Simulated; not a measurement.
# The In2Te2 bilayer (AB) between two gates

Aim: screening and gap of the neutral In2Te2 bilayer (AB) between oppositely charged gates.

Method: plane-wave DFT, PBE-D3(BJ), built-in PAW.

## Step 1: Starting point

The cell holds 8 atoms: 4 Te and 4 In. Cell: a = 4.415 Å, b = 4.415 Å, c = 58.799 Å, α = 90.0°, β = 90.0°, γ = 120.0°. Regions: layer 1: In2Te2, 4 atoms (2 Te and 2 In); layer 2: In2Te2, 4 atoms (2 Te and 2 In). Vacuum lies along c.

## Step 2: Relaxation

The starting cell is a guess, so the in-plane lattice and the atoms are relaxed first, with the slab cut off from its images along the normal.

Input file input.yaml:

```yaml
crystal:
  lattice:
    - [4.4148, 0.0, 0.0]
    - [-2.2074, 3.8233289526, 0.0]
    - [0.0, 0.0, 58.7986670043]
  atoms:
    - { symbol: Te, position: [0.3333333333, 0.6666666667, 0.3818113768] }
    - { symbol: In, position: [0.0, 0.0, 0.4027245507] }
    - { symbol: In, position: [0.0, 0.0, 0.4510249654] }
    - { symbol: Te, position: [0.3333333333, 0.6666666667, 0.4719381393] }
    - { symbol: Te, position: [0.6666666667, 0.3333333333, 0.5280618607] }
    - { symbol: In, position: [0.3333333333, 0.6666666667, 0.5489750346] }
    - { symbol: In, position: [0.3333333333, 0.6666666667, 0.5972754493] }
    - { symbol: Te, position: [0.6666666667, 0.3333333333, 0.6181886232] }
  periodic: [true, true, false]
kpoints:
  mp_grid: { grid: [12, 12, 1] }
hamiltonian:
  xc: pbe
  dispersion: d3bj
scf:
  occupations: { method: fermi_dirac, width: 0.05 }
  convergence: { dr2_threshold: 1.0e-09 }
relax:
  f_tol: 0.004
  max_steps: 90
  cell: {}
output:
  write_potential: true
  write_density: true
  volumetric_format: npy
```

Run with:

```sh
$ dft run input.yaml --threads 4 --pin off --max-ram 16384MiB --backend cpu --events-out ev --progress --plain --runs-dir out
```

Numbers of over 12 decimals in the logs are rounded to 6 here.

The log of the run:

```text
Warning: relax.cell: scf.convergence.dr2_threshold = 1e-9 eV is looser than the 1.40069194528e-10 eV advised for a relaxation that steers and ends on the stress (1e-10 eV for each atom of the cell: 8, times the square of relax.cell.stress_2d_tol = 0.05 N/m over 23.9 Å (the atoms' height at the walk's start and 5 Å past either face), 2.092e-2 GPa, over a crystal's default 0.05). What an SCF threshold leaves in a stress goes as its square root, and in the free energy as the threshold itself, and one threshold admits the most on a small cell: [figures from the program's tests cut] Set scf.convergence.dr2_threshold to 1.40069194528e-10 eV or tighter. [rest of the remark cut]
Engine: dft, aarch64-unknown-linux-gnu
Pseudopotentials: kind: paw
Pseudopotential: Te, paw, valence charge 16, recommended cutoff 420 eV (normal), Te.paw
Pseudopotential: In, paw, valence charge 13, recommended cutoff 420 eV (normal), In.paw
Functional definition: PBE
  parameter kappa = 0.804
  parameter beta = 0.066725
  exchange = pbe_x(kappa = kappa, mu = beta*pi^2/3)
  correlation = pbe_c(beta = beta)
Crystal: 8 atoms, lattice volume = 992.476 Å³
Basis set: ecut = 420 eV, 19583 PW (Γ), exchange–correlation on 60×60×800 points (8 copies of the dense FFT grid, shifted against one another)
Bands: 70, of which v1, the nominal top of the filled ones, is band 58 counted from 1 (57 counted from 0)
Symmetry: 6 space group operations
Space group: P3m1 (ITA 156), of the structure as read, at distance tolerance 1.0e-4 Å
k-points: 19 of 144 (time reversal used)
Non-local potential: Te, projectors of the file, l = 0: 2, l = 1: 2, l = 2: 2, l = 3: 2
Non-local potential: In, projectors of the file, l = 0: 2, l = 1: 2, l = 2: 2, l = 3: 2
PAW form: soft (Blöchl's): semilocal exchange-correlation on the pseudo side does not see the compensation charge
PAW one-centre angular grid: Te, 590 points (default); XC on 64 Gauss nodes
PAW one-centre angular grid: In, 590 points (default); XC on 64 Gauss nodes
Initial density: superposition of atomic densities (neutral atoms: chi_scale 0, normalization atom), corrected by the library's trained network
Initial wavefunctions: pseudopotential atomic-orbital guess
Functional: x = pbe(κ = 0.804, μ = 0.219515), c = pbe(β = 0.066725)
SCF iter   1: F=—  HF=-50315.935331 eV  |F-HF|=—  |Δ(HF+E_count)|=         —  Δρ=1.03e-3  dr2=2.70e-2  ethr=1.77e-3  ⟨swp⟩=12.5  Hψ=7313  notcnv=0  defer=30
preconditioner: auto → Resta (q_TF=auto, 1.908 Å⁻¹)  ε∞=1.6  [insulator: Δε(μ)=0.423 eV  Ē_g=13.210 eV  σ=0.050 eV  W_gap=0.95  n_scr=148 (ndim 8)  ℏωp=10.3 eV  f_vac=0.699  D(μ)=0.02/eV (n_scr^D=0)  ε∞_Penn≈1.6  vacuum switching on, ρ_ref=1.3e-2 e/Å³]
SCF iter   2: F=—  HF=-50315.932882 eV  |F-HF|=—  |Δ(HF+E_count)|=   2.45e-3  Δρ=6.01e-4  dr2=4.73e-2  ethr=2.33e-5  ⟨swp⟩=4.6  Hψ=3968  notcnv=0  defer=74
SCF iter   3: F=—  HF=-50315.931062 eV  |F-HF|=—  |Δ(HF+E_count)|=   1.82e-3  Δρ=4.50e-4  dr2=2.67e-2  ethr=2.33e-5  ⟨swp⟩=2.6  Hψ=1620  notcnv=0  defer=74
SCF iter   4: F=—  HF=-50315.929458 eV  |F-HF|=—  |Δ(HF+E_count)|=   1.60e-3  Δρ=2.24e-4  dr2=3.13e-3  ethr=2.30e-5  ⟨swp⟩=1.7  Hψ=1303  notcnv=0  defer=74
SCF iter   5: F=—  HF=-50315.929565 eV  |F-HF|=—  |Δ(HF+E_count)|=   1.07e-4  Δρ=8.91e-5  dr2=5.78e-4  ethr=2.69e-6  ⟨swp⟩=2.1  Hψ=1459  notcnv=0  defer=74
SCF iter   6: F=—  HF=-50315.929605 eV  |F-HF|=—  |Δ(HF+E_count)|=   4.02e-5  Δρ=6.31e-5  dr2=3.22e-4  ethr=4.98e-7  ⟨swp⟩=2.6  Hψ=1621  notcnv=0  defer=74
SCF iter   7: F=—  HF=-50315.929596 eV  |F-HF|=—  |Δ(HF+E_count)|=   8.78e-6  Δρ=3.51e-5  dr2=4.57e-5  ethr=2.77e-7  ⟨swp⟩=1.6  Hψ=1308  notcnv=0  defer=74
SCF iter   8: F=—  HF=-50315.929624 eV  |F-HF|=—  |Δ(HF+E_count)|=   2.80e-5  Δρ=1.38e-5  dr2=5.44e-6  ethr=3.94e-8  ⟨swp⟩=3.4  Hψ=2552  notcnv=0  defer=74
SCF iter   9: F=—  HF=-50315.929688 eV  |F-HF|=—  |Δ(HF+E_count)|=   6.42e-5  Δρ=7.04e-6  dr2=8.41e-7  ethr=4.69e-9  ⟨swp⟩=2.3  Hψ=1971  notcnv=0  defer=74
SCF iter  10: F=—  HF=-50315.929689 eV  |F-HF|=—  |Δ(HF+E_count)|=   5.52e-7  Δρ=3.62e-6  dr2=3.08e-7  ethr=7.25e-10  ⟨swp⟩=2.9  Hψ=2870  notcnv=0  defer=74
SCF iter  11: F=—  HF=-50315.929689 eV  |F-HF|=—  |Δ(HF+E_count)|=   1.46e-8  Δρ=1.25e-6  dr2=3.47e-8  ethr=2.66e-10  ⟨swp⟩=2.9  Hψ=2342  notcnv=0  defer=74
SCF iter  12: F=—  HF=-50315.929689 eV  |F-HF|=—  |Δ(HF+E_count)|=   1.15e-8  Δρ=3.50e-7  dr2=5.32e-9  ethr=2.99e-11  ⟨swp⟩=3.5  Hψ=2899  notcnv=0  defer=74
SCF iter  13: F=-50315.929689 eV  HF=-50315.929689 eV  |F-HF|=6.40e-10  |Δ(HF+E_count)|=   2.91e-9  Δρ=1.85e-7  dr2=8.34e-10  ethr=1.00e-12  ⟨swp⟩=9.0  Hψ=9126  notcnv=0
SCF 1 converged in 13 iterations: F = -50315.929689 eV  dr2 = 8.34e-10
  greatest PAW one-centre occupation: 0.998 electrons in one spin orbital (limit 2), on the Te atom at site 3 (counted from 0), in its partial waves of l = 2
relax step   1: F+E_penalty+E_count = -50315.92968895 eV  Δ(F+E_penalty+E_count) = +0.000e0 eV  max|allowed force component| = 7.553e-1 eV/Å  Δτ_max = 0.0000 Å  P = +0.777 N/m  Ω = 992.476 Å³  fix = [c, alpha, beta]  reactions: c +0.000 N/m  (13 SCF iters, accepted)
Crystal: 8 atoms, lattice volume = 974.757 Å³
Basis set: ecut = 420 eV, 19223 PW (Γ), exchange–correlation on 60×60×800 points (8 copies of the dense FFT grid, shifted against one another)
Initial density: handed on by an earlier stage of this run
Initial wavefunctions: those handed on with the density
iter 1 solved again at ethr=1.35e-4 eV; its pass at ethr=3.10e-3 eV (dr2=1.57e-1 eV) is discarded
SCF iter   1: F=—  HF=-50315.993694 eV  |F-HF|=—  |Δ(HF+E_count)|=         —  Δρ=3.19e-3  dr2=1.58e-1  ethr=1.35e-4  ⟨swp⟩=4.7  Hψ=8267  notcnv=0  defer=1
preconditioner: auto → Resta (q_TF=auto, 1.913 Å⁻¹)  ε∞=1.6  [insulator: Δε(μ)=0.891 eV  Ē_g=13.010 eV  σ=0.050 eV  W_gap=1.00  n_scr=136 (ndim 8)  ℏωp=10.4 eV  f_vac=0.694  D(μ)=0.00/eV (n_scr^D=0)  ε∞_Penn≈1.6  vacuum switching on, ρ_ref=1.2e-2 e/Å³]
SCF iter   2: F=—  HF=-50315.962698 eV  |F-HF|=—  |Δ(HF+E_count)|=   3.10e-2  Δρ=1.72e-3  dr2=6.64e-2  ethr=1.35e-4  ⟨swp⟩=4.9  Hψ=2624  notcnv=0  defer=8
SCF iter   3: F=—  HF=-50315.960466 eV  |F-HF|=—  |Δ(HF+E_count)|=   2.23e-3  Δρ=1.01e-3  dr2=9.40e-2  ethr=5.72e-5  ⟨swp⟩=4.3  Hψ=2972  notcnv=0  defer=50
SCF iter   4: F=—  HF=-50315.956902 eV  |F-HF|=—  |Δ(HF+E_count)|=   3.56e-3  Δρ=6.47e-4  dr2=6.66e-2  ethr=5.72e-5  ⟨swp⟩=3.8  Hψ=1714  notcnv=0  defer=52
SCF iter   5: F=—  HF=-50315.952002 eV  |F-HF|=—  |Δ(HF+E_count)|=   4.90e-3  Δρ=3.23e-4  dr2=4.60e-3  ethr=5.72e-5  ⟨swp⟩=2.4  Hψ=1459  notcnv=0  defer=52
[...]
SCF iter   8: F=—  HF=-50316.120316 eV  |F-HF|=—  |Δ(HF+E_count)|=   2.08e-5  Δρ=5.04e-6  dr2=8.71e-7  ethr=1.13e-8  ⟨swp⟩=2.8  Hψ=2170  notcnv=0  defer=10
SCF iter   9: F=—  HF=-50316.120376 eV  |F-HF|=—  |Δ(HF+E_count)|=   6.00e-5  Δρ=3.20e-6  dr2=5.15e-7  ethr=7.51e-10  ⟨swp⟩=2.9  Hψ=2383  notcnv=0  defer=9
SCF iter  10: F=—  HF=-50316.120376 eV  |F-HF|=—  |Δ(HF+E_count)|=   6.38e-8  Δρ=1.42e-6  dr2=2.25e-8  ethr=4.44e-10  ⟨swp⟩=2.7  Hψ=1811  notcnv=0  defer=9
SCF iter  11: F=—  HF=-50316.120376 eV  |F-HF|=—  |Δ(HF+E_count)|=   1.39e-8  Δρ=6.83e-7  dr2=7.16e-9  ethr=1.94e-11  ⟨swp⟩=3.0  Hψ=2984  notcnv=0  defer=9
SCF iter  12: F=-50316.120376 eV  HF=-50316.120376 eV  |F-HF|=1.02e-9  |Δ(HF+E_count)|=   1.30e-9  Δρ=2.08e-7  dr2=7.25e-10  ethr=1.00e-12  ⟨swp⟩=9.5  Hψ=9803  notcnv=0
SCF 3 converged in 12 iterations: F = -50316.120376 eV  dr2 = 7.25e-10
relax step   3: F+E_penalty+E_count = -50316.12037619 eV  Δ(F+E_penalty+E_count) = -1.685e-1 eV  max|allowed force component| = 7.059e-2 eV/Å  Δτ_max = 0.0597 Å  P = -0.855 N/m  Ω = 966.663 Å³  energy of the carried Pulay correction = +1.443e-3 eV  fix = [c, alpha, beta]  reactions: c -0.000 N/m  (12 SCF iters, accepted)
[...]
relax step   4: F+E_penalty+E_count = -50316.13269929 eV  Δ(F+E_penalty+E_count) = -1.232e-2 eV  max|allowed force component| = 1.751e-2 eV/Å  Δτ_max = 0.0772 Å  P = -0.118 N/m  Ω = 950.452 Å³  energy of the carried Pulay correction = +2.383e-3 eV  fix = [c, alpha, beta]  reactions: c -0.000 N/m  (14 SCF iters, accepted)
[...]
relax step   5: F+E_penalty+E_count = -50316.13299827 eV  Δ(F+E_penalty+E_count) = -2.990e-4 eV  max|allowed force component| = 2.386e-3 eV/Å  Δτ_max = 0.0102 Å  P = -0.015 N/m  Ω = 949.414 Å³  energy of the carried Pulay correction = +2.444e-3 eV  fix = [c, alpha, beta]  reactions: c -0.000 N/m  (10 SCF iters, accepted)
Initial wavefunctions: pseudopotential atomic-orbital guess (no wavefunctions were taken with the density)
iter 1 solved again at ethr=4.95e-7 eV; its pass at ethr=3.10e-3 eV (dr2=5.74e-4 eV) is discarded
SCF iter   1: F=—  HF=-50316.130957 eV  |F-HF|=—  |Δ(HF+E_count)|=         —  Δρ=3.40e-5  dr2=1.92e-6  ethr=4.95e-7  ⟨swp⟩=5.9  Hψ=12811  notcnv=0
preconditioner: auto → Resta (q_TF=auto, 1.922 Å⁻¹)  ε∞=1.6  [insulator: Δε(μ)=0.981 eV  Ē_g=13.155 eV  σ=0.050 eV  W_gap=1.00  n_scr=136 (ndim 8)  ℏωp=10.5 eV  f_vac=0.692  D(μ)=0.00/eV (n_scr^D=0)  ε∞_Penn≈1.6  vacuum switching on, ρ_ref=1.3e-2 e/Å³]
SCF iter   2: F=—  HF=-50316.130635 eV  |F-HF|=—  |Δ(HF+E_count)|=   3.23e-4  Δρ=1.57e-5  dr2=4.09e-7  ethr=1.66e-9  ⟨swp⟩=3.4  Hψ=3206  notcnv=0
SCF iter   3: F=—  HF=-50316.130635 eV  |F-HF|=—  |Δ(HF+E_count)|=   6.09e-7  Δρ=3.57e-6  dr2=9.54e-8  ethr=3.53e-10  ⟨swp⟩=2.9  Hψ=2660  notcnv=0
SCF iter   4: F=—  HF=-50316.130635 eV  |F-HF|=—  |Δ(HF+E_count)|=   1.11e-7  Δρ=1.81e-6  dr2=9.97e-7  ethr=8.22e-11  ⟨swp⟩=2.5  Hψ=2502  notcnv=0  recentre
SCF iter   5: F=—  HF=-50316.130635 eV  |F-HF|=—  |Δ(HF+E_count)|=   8.19e-8  Δρ=8.29e-7  dr2=1.08e-8  ethr=8.22e-11  ⟨swp⟩=3.1  Hψ=2347  notcnv=0
SCF iter   6: F=-50316.130635 eV  HF=-50316.130635 eV  |F-HF|=8.88e-10  |Δ(HF+E_count)|=   2.55e-9  Δρ=3.32e-7  dr2=7.52e-10  ethr=1.00e-12  ⟨swp⟩=14.2  Hψ=10863  notcnv=0
SCF 6 converged in 6 iterations: F = -50316.130635 eV  dr2 = 7.52e-10
relax step   6: F+E_penalty+E_count = -50316.13063524 eV  Δ(F+E_penalty+E_count) = +2.363e-3 eV  max|allowed force component| = 2.294e-3 eV/Å  Δτ_max = 0.0000 Å  P = -0.020 N/m  Ω = 949.414 Å³  fix = [c, alpha, beta]  reactions: c -0.000 N/m  stress off target by 2.03e-2 N/m on what of the cell is left free  SCF on the basis re-selected at this cell (its energy is not comparable with the rows above)  (6 SCF iters)
basis re-selected at this cell: Δ(F+E_penalty+E_count) = +2.363e-3 eV, ΔP = -0.005 N/m vs the last step (what re-selecting the basis moved, of the pressure what is left beyond the Pulay correction that the steps carried, after the strain that the cell walked since its last selection, with what the two solves' SCF thresholds leave and, on support functions, any second-order correction that the steps lacked; it is no m [...]
WARN: The output density's exchange-correlation potential varies sharply where the density is thin. Do not read a vacuum level from v_tot or v_xc, or from such a field of the output density. On a cell that repeats whose density bears no net charge and no dipole along the vacuum's axis use v_es (v_loc + v_h of the components); under efield.dipole_correction with no amplitude use v_es + v_field, which holds any externa [...]
SCF converged after 6 iterations
Free energy (F): -50316.130635 eV
Harris-Foulkes:  -50316.130635 eV  (|F-HF|=8.88e-10)
Internal energy: -50316.130631 eV  (E = F + TS)
E sigma→0 (E₀):  -50316.130633 eV
Entropy (-TS):   -0.000005 eV (-0.001 meV/atom)
Fermi energy:    -4.499526 eV
--- Per-component energies (eV) ---
  E_band       = -2774.210154
  E_kinetic    = 1691.265900
  E_local      = -689979.199128  (includes V_loc(G=0)·N_el)
  E_nonlocal   = 227.148124
  E_hartree    = 344415.443977
  E_xc         = -1357.010938
  E_vxc        = -811.620224  (∫ρ·V_xc dr)
  E_paw        = -35268.460244  (= ΣΔE_a)
  E_vpaw       = -2732.699337  (= ΣTr[D̂ρ^β])
  E_aug_tail   = -0.000601  (compensation charges beyond the density's cutoff)
  E_ewald      = 329956.942665
  E_disp       = -2.260385  (pairwise vdW)
  E_smearing   = -0.000005  (= −TS)
  E_closure    = 0.000000  (closes the sum)
  Σ components = -50316.130635   (vs F -50316.130635, Δ=0.00e0)
--- Forces (eV/Å), atoms counted from 1 ---
  atom   1  Te     0.00000000     0.00000000    -0.00055691
  atom   2  In     0.00000000    -0.00000000    -0.00223453
  atom   3  In    -0.00000000    -0.00000000     0.00174303
  atom   4  Te     0.00000000     0.00000000     0.00066646
  atom   5  Te     0.00000000     0.00000000    -0.00005395
  atom   6  In     0.00000000    -0.00000000    -0.00229365
  atom   7  In     0.00000000    -0.00000000     0.00221472
  atom   8  Te     0.00000000     0.00000000     0.00051520
  max |Σ_I F_I| component: 3.79e-7 eV/Å
--- 2D stress c σ (N/m, compression-positive) ---
       -0.020308      -0.000000      -0.000000
       -0.000000      -0.020308       0.000000
       -0.000000       0.000000      -0.000000
  P = ½ c Tr σ = -0.0203 N/m
--- Band table (eV; the first three rows and the last of 19) ---
  k-point 0: bands = [... 54 lower, -5.6656, -5.5873, -5.5873, -5.0948, -4.0403, -3.3794, -2.9879, -2.9445, ... 8 higher]
  k-point 1: bands = [... 54 lower, -5.7548, -5.6628, -5.6339, -5.0214, -3.6086, -3.1616, -2.6688, -2.6173, ... 8 higher]
  k-point 2: bands = [... 54 lower, -5.9783, -5.8595, -5.6271, -5.1201, -3.1626, -3.0107, -2.6787, -2.5457, ... 8 higher]
  k-point 18: bands = [... 54 lower, -6.8065, -6.7516, -6.5893, -6.4071, -3.3970, -3.1085, -3.0460, -2.8816, ... 8 higher]
  the weakly bound empty levels are not read free of the cell's end (no_gap_told)
--- Relaxed structure (5 steps of the walk, 5 accepted, 1 SCFs on fresh bases) ---
  F+E_penalty+E_count = -50316.13063524 eV   max|allowed force component| = 2.294e-3 eV/Å   (the final SCF, on the basis selected at the relaxed cell)
  cell:  # Å, volume = 949.4144 Å³
    - [4.317962, 0.0, 0]
    - [-2.158981, 3.739465, 0]
    - [0, 0, 58.7986670043]
  atoms:
    - { symbol: Te, position: [0.333333, 0.666667, 0.378362] }
    - { symbol: In, position: [-1.9530087831802505e-17, -2.3422895134804092e-17, 0.402209] }
    - { symbol: In, position: [-2.1273863149936398e-17, -2.3921116654270918e-17, 0.449634] }
    - { symbol: Te, position: [0.333333, 0.666667, 0.473416] }
    - { symbol: Te, position: [0.666667, 0.333333, 0.526519] }
    - { symbol: In, position: [0.333333, 0.666667, 0.550384] }
    - { symbol: In, position: [0.333333, 0.666667, 0.597814] }
    - { symbol: Te, position: [0.666667, 0.333333, 0.621662] }
```

Wall time 5.4 min (4 threads of Arm Neoverse V1, shared host); peak memory 2.3 GiB.

Relaxation path:

```csv
step,energy less that of the first step (eV),largest force component (eV/Å),volume (Å³)
1,0.0000,0.7553,992.48
2,-0.0222,1.0521,974.76
3,-0.1907,0.0706,966.66
4,-0.2030,0.0175,950.45
5,-0.2033,0.0024,949.41
6*,-0.2009,0.0023,949.41
```

Relaxation steps marked * repeat the geometry before them on a plane-wave basis chosen anew for their cell, so energy and pressure can jump there.

Forces are held to the 6 operations that the run works with; a distortion that breaks them can't arise in this run.

```csv
cell as run,before,after,change
a (Å),4.415,4.318,-2.2 %
b (Å),4.415,4.318,-2.2 %
```

The atoms that moved most (Å, along periodic axes as changes of fractional coordinates times the final cell, across vacuum about the mean position):

```csv
atom,dx,dy,dz,length
Te8,0.000,0.000,0.204,0.204
Te1,0.000,0.000,-0.203,0.203
Te5,0.000,0.000,-0.091,0.091
Te4,0.000,0.000,0.087,0.087
In6,0.000,0.000,0.083,0.083
In3,0.000,0.000,-0.082,0.082
In7,0.000,0.000,0.032,0.032
In2,0.000,0.000,-0.030,0.030
```

The lattice constant a goes from 4.415 to 4.318 Å.

[end of part 1 of 3]

[Logs are printed without paths, hosts, clocks, repeated set-up lines and the standing remarks that a program may print on its own settings, such as how far it seeks lower states.]

[Hosts, paths, dates, database ids (printed as entryN), source tags and the programs' standing remarks are cut or masked in the printed files.]

[Maps of the electrostatic potential energy from the program leave out the sawtooth potential of an applied field or a dipole correction, so their vacuum need not be flat; planar profiles and work functions include it.]
